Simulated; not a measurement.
## Electron–phonon scattering in ScGaB in the AlB2 type

Question: is the lattice of ScGaB in the AlB2 type stable, and if so, what are its coupling constant and resistivity?

Main program and level: unnamed code; DFT PBE, scalar-relativistic, plane waves, PAW; PAW set soft_1.

Report form: the programs' logs are mostly left out.

The structure was built from a prototype and need not be the compound's stable phase.

## Step 1: The structure

Symmetry: P-6m2, No. 187, hexagonal system. The conventional cell has a = 3.844 Å, b = 3.844 Å, c = 4.036 Å, α = 90.00°, β = 90.00°, γ = 120.00°. Nearest to Sc lie 6 B at 3.00 Å and 6 Ga at 3.00 Å. Nearest to B lie 3 Ga at 2.22 Å and 6 Sc at 3.00 Å. Ga has 3 B at 2.22 Å and 6 Sc at 3.00 Å nearest. Farther neighbours are not listed.

## Step 2: Rough relaxation

The start is far from rest, so a relaxation with loose thresholds does the first part.

Contents of input.yaml:

```yaml
crystal:
  lattice:
    - [3.84352, 0.0, 0.0]
    - [-1.92176, 3.32859, 0.0]
    - [0.0, 0.0, 4.0357]
  atoms:
    - { symbol: Sc, position: [0.0, 0.0, 0.0] }
    - { symbol: B, position: [0.33333333, 0.66666667, 0.5] }
    - { symbol: Ga, position: [0.66666667, 0.33333333, 0.5] }
kpoints:
  mp_grid: { grid: [6, 6, 6] }
hamiltonian:
  xc: pbe
  pseudopotentials: { kind: paw, paw: { folder: soft_1 } }
scf:
  occupations: { method: gaussian, width: 0.1 }
output:
  forces: true
  stress: true
  eigenvalues: true
relax:
  adjacent_minimum: "off"
  f_tol: 0.05
  max_steps: 80
  cell: { stress_tol: 0.5 }
```

Run with:

```console
> dft run input.yaml --threads 4 --pin off --max-ram 12288MiB --backend cpu --events-out ev --progress --plain --runs-dir out
```

Run time: 5.2 s. Hardware: 4 threads of Arm Neoverse V1, shared host; peak memory 0.39 GiB.

Relaxation path:

```
step  energy less that of the first step (eV)  largest force component (eV/Å)  pressure (GPa)  volume (Å³)
   1                                   0.0000                          0.0000          -15.63        51.63
   2                                  -0.4466                          0.0000           -7.14        45.57
   3                                  -0.5068                          0.0000            3.29        41.42
   4                                  -0.5179                          0.0000           -0.19        42.61
  5*                                  -0.5161                          0.0000           -0.22        42.61
```

Relaxation steps marked * repeat the geometry before them on a plane-wave basis chosen anew for their cell, so energy and pressure can jump there.

Forces are held to the 12 operations that the run works with; a distortion that breaks them can't arise in this run.

| conventional cell, symmetrised | before | after | change |
| --- | --- | --- | --- |
| a (Å) | 3.844 | 3.631 | -5.5 % |
| b (Å) | 3.844 | 3.631 | -5.5 % |
| c (Å) | 4.036 | 3.731 | -7.5 % |
| volume (Å³/atom) | 17.21 | 14.20 | -17.5 % |

The relaxed structure:

```cif
data_structure
_symmetry_space_group_name_H-M 'P 1'
_symmetry_Int_Tables_number 1
_cell_length_a 3.6313
_cell_length_b 3.6313
_cell_length_c 3.7314
_cell_angle_alpha 90.000
_cell_angle_beta 90.000
_cell_angle_gamma 120.000
_cell_volume 42.61
loop_
_atom_site_label
_atom_site_type_symbol
_atom_site_fract_x
_atom_site_fract_y
_atom_site_fract_z
_atom_site_occupancy
Sc1 Sc 0.00000 0.00000 0.00000 1
B2 B 0.33333 0.66667 0.50000 1
Ga3 Ga 0.66667 0.33333 0.50000 1
```

Numbers from this step:

```
pressure          : -0.2217 GPa
volume per atom   : 14.20 Å³/atom
metallic on mesh  : yes
gap on the k-mesh : 0 eV
```

The largest force is now zero by symmetry and the largest stress component 0.25 GPa.

## Step 3: Relaxation

Lattice constant and positions set the bands and the force constants, so the cell is relaxed first.

input.yaml, the sections that differ from step 2:

```yaml
crystal:
  lattice:
    - [3.6313414172, 0.0, 0.0]
    - [-1.8156707086, 3.1448339171, 0.0]
    - [0.0, 0.0, 3.7314491288]
  atoms:
    - { symbol: Sc, position: [0.0, 0.0, 0.0] }
    - { symbol: B, position: [0.3333333333, 0.6666666667, 0.5] }
    - { symbol: Ga, position: [0.6666666667, 0.3333333333, 0.5] }
kpoints:
  mp_grid: { grid: [9, 9, 8] }
relax:
  adjacent_minimum: "off"
  f_tol: 0.005
  max_steps: 80
  cell: { stress_tol: 0.05 }
# hamiltonian, scf, output: as in step 2
```

Run time: 7 s. Hardware: 4 threads; peak memory 0.42 GiB.

Little changed from the start: no atom moved by 0.005 Å and no cell edge by 0.1 %.

Numbers from this step:

```
pressure        : 0.004748 GPa
volume per atom : 14.19 Å³/atom
```

The largest force is now zero by symmetry and the largest stress component 0.021 GPa.

## Step 4: Relaxing tightly for phonons

No force is left; the cell is relaxed once more with another smearing and tight thresholds.

input.yaml, the sections that differ from step 3:

```yaml
crystal:
  lattice:
    - [3.6293373104, 0.0, 0.0]
    - [-1.8146686552, 3.1430983097, 0.0]
    - [0.0, 0.0, 3.7306896833]
  atoms:
    - { symbol: Sc, position: [0.0, 0.0, 0.0] }
    - { symbol: B, position: [0.3333333333, 0.6666666667, 0.5] }
    - { symbol: Ga, position: [0.6666666667, 0.3333333333, 0.5] }
scf:
  occupations: { method: methfessel_paxton, width: 0.2 }
relax:
  adjacent_minimum: "off"
  f_tol: 0.001
  max_steps: 60
  cell: { stress_tol: 0.01 }
# kpoints, hamiltonian, output: as in step 3
```

Elapsed: 6.2 s, on 4 threads; peak memory 0.41 GiB.

Little changed from the start: no atom moved by 0.005 Å and no cell edge by 0.1 %.

Numbers from this step:

```yaml
pressure: 0.004414 GPa
volume_per_atom: 14.18 Å³/atom
```

The largest force is now zero by symmetry and the largest stress component 0.0060 GPa, small enough for phonons.

## Step 5: Phonons: q 2×2×2, k 6×6×4

Couplings are defined for a stable lattice alone, so phonons come first.

Contents of input.yaml:

```yaml
crystal:
  lattice:
    - [3.6295574073, 0.0, 0.0]
    - [-1.8147787036, 3.1432889192, 0.0]
    - [0.0, 0.0, 3.7294205696]
  atoms:
    - { symbol: Sc, position: [0.0, 0.0, 0.0] }
    - { symbol: B, position: [0.3333333333, 0.6666666667, 0.5] }
    - { symbol: Ga, position: [0.6666666667, 0.3333333333, 0.5] }
kpoints:
  mp_grid: { grid: [6, 6, 4] }
hamiltonian:
  xc: pbe
  pseudopotentials: { kind: paw, paw: { folder: soft_1 } }
scf:
  occupations: { method: methfessel_paxton, width: 0.2 }
output:
  eigenvalues: true
phonons:
  method: dfpt
  qmesh: [2, 2, 2]
  temperatures: { t_max: 1000, t_step: 50 }
  qpath:
    path:
      - [[0.0, 0.0, 0.0], [0.5, 0.0, 0.0], [0.33333333, 0.33333333, 0.0], [0.0, 0.0, 0.0], [0.0, 0.0, 0.5], [0.5, 0.0, 0.5], [0.33333333, 0.33333333, 0.5], [0.0, 0.0, 0.5]]
      - [[0.5, 0.0, 0.5], [0.5, 0.0, 0.0]]
      - [[0.33333333, 0.33333333, 0.5], [0.33333333, 0.33333333, 0.0]]
    npoints: 10
```

The job ended after 30 s (4 threads; peak memory 0.48 GiB).

Numbers from this step:

| Property | Result |
| --- | --- |
| zero point energy | 0.1563 eV/cell |
| share of imaginary modes in the plain interpolation between solved wavevectors | 0 |
| highest frequency, solved or plainly interpolated | 612.3 cm⁻¹ |
| Debye temperature (second moment) | 610 K |

Solved on the 2×2×2 mesh alone; all other wavevectors are interpolated. Phonon branches along the path, in cm⁻¹:

```
    point  branch 1  branch 2  branch 3  branch 4  branch 5  branch 6  branch 7  branch 8  branch 9
        Γ         0         0         0       101       241       242       242       576       576
  halfway        90       100       150       163       237       238       239       578       590
        M       111       148       166       207       229       245       267       581       604
  halfway       131       156       176       212       226       226       279       582       602
        K       145       166       200       200       216       222       286       583       602
  halfway       105       113       164       175       223       236       252       579       593
        Γ         0         0         0       101       241       242       242       576       576
  halfway        90        90       119       198       229       229       250       569       569
        A       140       140       160       208       208       262       263       563       563
  halfway       121       154       173       206       215       263       274       564       587
        L        79       165       167       205       214       265       303       565       612
  halfway        84       122       185       220       229       264       294       572       607
        H        88       107       174       236       251       262       281       581       601
  halfway       113       140       195       198       222       263       275       567       590
        A       140       140       160       208       208       262       263       563       563
jump to L        79       165       167       205       214       265       303       565       612
  halfway       104       134       193       196       230       241       290       573       608
        M       111       148       166       207       229       245       267       581       604
jump to H        88       107       174       236       251       262       281       581       601
  halfway       124       144       157       224       233       263       277       582       601
        K       145       166       200       200       216       222       286       583       602
```

Lowest modes at the softest wavevector of the mesh. The modes at q = (0.000, 0.500, 0.500) (shares of kinetic energy by element, %):

| mode | frequency (cm⁻¹) | Sc % | B % | Ga % |
| --- | --- | --- | --- | --- |
| 1 | 78.8 | 32 | 6 | 63 |
| 2 | 164.7 | 60 | 0 | 39 |
| 3 | 166.6 | 0 | 10 | 90 |
| 4 | 205.0 | 100 | 0 | 0 |
| 5 | 214.1 | 32 | 34 | 34 |
| 6 | 265.0 | 36 | 60 | 4 |

Displacements in mode 1 (78.8 cm⁻¹), the largest set to 1, in the home cell:
```
Sc1  0.00 -0.89  0.00
B2   0.00  0.00  0.77
Ga3  0.00  0.00 -1.00
```

Displacements in mode 2 (164.7 cm⁻¹), the largest set to 1, in the home cell:
```
Sc1  0.00  0.00  1.00
B2   0.00 -0.15  0.00
Ga3  0.00  0.65  0.00
```

Among the solved wavevectors the lowest mode, translations apart, is 78.8 cm⁻¹, so these are real on this k mesh.

## Step 6: Resistivity: q 2×2×2, k 6×6×4, scattering 8×8×8

A first run on coarse meshes.

input.yaml: that of step 5 with these lines changed.

```diff
@@ -28 +28,6 @@
     npoints: 10
+  electrical_resistivity:
+    mesh: [8, 8, 8]
+    temperatures: [20.0, 50.0, 77.0, 100.0, 150.0, 200.0, 300.0, 400.0, 600.0, 800.0]
+  superconductivity: { mesh: [8, 8, 8], eliashberg_equations: false }
+  electron_occupations: "off"
```

It took 47 s on 4 threads; peak memory 0.65 GiB.

Numbers from this step:

| Quantity | Value |
| --- | --- |
| resistivity at 300 K | 26.91 μΩ cm, mean of the axes |
| coupling constant λ | 0.4246 |
| density of states at the Fermi level | 0.491 states/eV a spin and cell |
| log mean phonon energy ħω_log | 21.87 meV |
| transport coupling constant λ_tr | 0.4374, 0.4374, 0.5112 (xx, yy, zz) |
| Drude plasma energy | 4.372, 4.372, 4.281 eV (xx, yy, zz) |
| resistivity times mean free path | 15.13, 15.13, 15.68 × 10⁻¹⁶ Ω m² (xx, yy, zz) |
| second-moment phonon energy ħω₂ | 28.26 meV |

Phonon-limited, linearised Boltzmann equation on a 8x8x8 mesh. The resistivity by temperature; values in μΩ cm:

| temperature (K) | along x | along z |
| --- | --- | --- |
| 20 | 0.0101 | 0.00935 |
| 50 | 0.744 | 0.912 |
| 77 | 2.62 | 3.27 |
| 100 | 4.76 | 5.93 |
| 150 | 9.83 | 12.3 |
| 200 | 14.9 | 18.6 |
| 300 | 25.0 | 30.8 |
| 400 | 34.9 | 42.8 |
| 600 | 54.6 | 66.7 |
| 800 | 74.2 | 90.5 |

By its own test the run is not converged in the mesh. λ = 0.425 and 26.9 μΩ cm at 300 K. The run's own test puts 90 % between its two finest meshes on the component of the resistivity at 300 K that moves most, so it is not converged. By the run's own test λ moves by 26 % between its two finest scattering meshes.

## Step 7: Resistivity: q 3×3×2, k 9×9×6, scattering 12×12×8

The next rung changes the q mesh, which sets the reach of the force constants and couplings; the k mesh of the density and its response; the scattering mesh, which samples the Fermi surface.

input.yaml: that of step 6 with these lines changed.

```diff
@@ -10,3 +10,3 @@
 kpoints:
-  mp_grid: { grid: [6, 6, 4] }
+  mp_grid: { grid: [9, 9, 6] }
 hamiltonian:
@@ -20,3 +20,3 @@
   method: dfpt
-  qmesh: [2, 2, 2]
+  qmesh: [3, 3, 2]
   temperatures: { t_max: 1000, t_step: 50 }
@@ -29,5 +29,4 @@
   electrical_resistivity:
-    mesh: [8, 8, 8]
+    mesh: [12, 12, 8]
     temperatures: [20.0, 50.0, 77.0, 100.0, 150.0, 200.0, 300.0, 400.0, 600.0, 800.0]
-  superconductivity: { mesh: [8, 8, 8], eliashberg_equations: false }
-  electron_occupations: "off"
+  superconductivity: { mesh: [12, 12, 8] }
```

Run time: 3.1 min. Hardware: 4 threads; peak memory 0.74 GiB; 12 min of CPU time.

Numbers from this step:

* zero point energy: 0.1580 eV/cell
* highest frequency, solved or plainly interpolated: 629.6 cm⁻¹
* Debye temperature (second moment): 616 K
* resistivity at 300 K: 24.03 μΩ cm, mean of the axes
* coupling constant λ: 0.4361
* density of states at the Fermi level: 0.5293 states/eV a spin and cell
* log mean phonon energy ħω_log: 22.95 meV
* transport coupling constant λ_tr: 0.4319, 0.4319, 0.535 (xx, yy, zz)
* Drude plasma energy: 4.944, 4.944, 4.171 eV (xx, yy, zz)
* resistivity times mean free path: 12.25, 12.25, 16.97 × 10⁻¹⁶ Ω m² (xx, yy, zz)
* second-moment phonon energy ħω₂: 29.27 meV

Some points of the scattering mesh along the symmetry lines, up to three branches each (those of largest λ), at most 39 rows; the frequencies are those of the scattering step, which can differ from the solved and plainly interpolated ones; single rows converge slowly. Mode couplings:

```
    q1      q2     q3  branch  ħω (meV)      λ_q  half width (meV)
0.3333  0.3333      0       1     19.17    0.138            0.0841
0.3333  0.3333      0       3     24.63    0.118             0.119
0.3333  0.3333      0       5     26.46   0.0552            0.0643
     0       0  0.375       3     18.23    0.102            0.0565
     0       0  0.375       6     28.49    0.112             0.151
     0       0  0.375       7     33.34  0.00931            0.0172
0.4167  0.1667    0.5       1     11.75    0.185            0.0425
0.4167  0.1667    0.5       3     22.79    0.201             0.173
0.4167  0.1667    0.5       6     34.59    0.088             0.175
   0.5       0  0.375       1     11.55    0.198            0.0438
   0.5       0  0.375       4     25.85   0.0743            0.0825
   0.5       0  0.375       6     32.63   0.0806             0.143
0.3333  0.3333      0       1     19.17    0.138            0.0841
0.3333  0.3333      0       3     24.63    0.118             0.119
0.3333  0.3333      0       5     26.46   0.0552            0.0643
```

By its own test the run is not converged in the mesh. λ = 0.436 and 24.0 μΩ cm at 300 K, against 0.425 and 26.9 in the run with q 2×2×2, k 6×6×4, scattering 8×8×8 (+2.7 % and -10.7 %). The run's own test puts 79 % between its two finest meshes on the component of the resistivity at 300 K that moves most, more than that change.

## Step 8: Resistivity: scattering mesh 18×18×16

The next rung changes the scattering mesh, which samples the Fermi surface.

input.yaml: that of step 7 with these lines changed.

```diff
@@ -29,4 +29,4 @@
   electrical_resistivity:
-    mesh: [12, 12, 8]
+    mesh: [18, 18, 16]
     temperatures: [20.0, 50.0, 77.0, 100.0, 150.0, 200.0, 300.0, 400.0, 600.0, 800.0]
-  superconductivity: { mesh: [12, 12, 8] }
+  superconductivity: { mesh: [18, 18, 16] }
```

Wall time 4 min (4 threads); peak memory 1.2 GiB.

This step gave:

```yaml
resistivity_at_300_k: 22.79 μΩ cm, mean of the axes
coupling_constant_lambda: 0.4642
density_of_states_at_the_fermi_level: 0.5671 states/eV a spin and cell
log_mean_phonon_energy_omega_log: 23.07 meV
transport_coupling_constant_lambda_tr: 0.4597, 0.4597, 0.5747 (xx, yy, zz)
drude_plasma_energy: 4.97, 4.97, 4.7 eV (xx, yy, zz)
resistivity_times_mean_free_path: 11.94, 11.94, 13.35 × 10⁻¹⁶ Ω m² (xx, yy, zz)
second_moment_phonon_energy_omega: 29.26 meV
```

The Eliashberg function α²F has structure finer than the step of the table below, so its rows give means over 2.5 meV, whole bins alone (the curve runs from 0.305 to 77.8 meV). Peaks (meV: height): α²F 12.50: 0.228, 17.99: 0.167, 22.87: 0.397, 25.31: 0.433, 27.75: 0.344, 71.05: 0.500, 76.54: 0.140; α²F tr 12.50: 0.265, 17.99: 0.195, 22.87: 0.443, 25.31: 0.497, 27.75: 0.363, 71.05: 0.540, 76.54: 0.148.

The Eliashberg function α²F by phonon energy; means over each step:

```
phonon energy (meV)      α²F   α²F tr
                2.5   8.8e-5   7.9e-6
                5.0   7.4e-4   3.7e-4
                7.5  0.00213  0.00172
               10.0   0.0154   0.0157
               12.5    0.151    0.171
               15.0   0.0845   0.0922
               17.5    0.127    0.145
               20.0    0.126    0.122
               22.5    0.345    0.377
               25.0    0.291    0.326
               27.5    0.314    0.334
               30.0    0.221    0.221
               32.5    0.172    0.167
               35.0   0.0875   0.0839
               37.5  0.00766  0.00966
               40.0        0        0
               42.5        0        0
               45.0        0        0
               47.5        0        0
               50.0        0        0
               52.5        0        0
               55.0        0        0
               57.5        0        0
               60.0        0        0
               62.5        0        0
               65.0        0        0
               67.5        0        0
               70.0    0.117    0.130
               72.5    0.168    0.195
               75.0   0.0863   0.0907
```

By its own test the run is not converged in the mesh. λ = 0.464 and 22.8 μΩ cm at 300 K, against 0.436 and 24.0 in the run with q 3×3×2, k 9×9×6, scattering 12×12×8 (+6.4 % and -5.2 %). The run's own test puts 12 % between its two finest meshes on the component of the resistivity at 300 K that moves most, more than that change. By the run's own test λ moves by 9 % between its two finest scattering meshes.

(Continued in part 2 of 2.)

[Logs are printed without paths, hosts, clocks, repeated set-up lines and the standing remarks that a program may print on its own settings, such as how far it seeks lower states.]

[Hosts, paths, dates, database ids (printed as entryN), source tags and the programs' standing remarks are cut or masked in the printed files.]
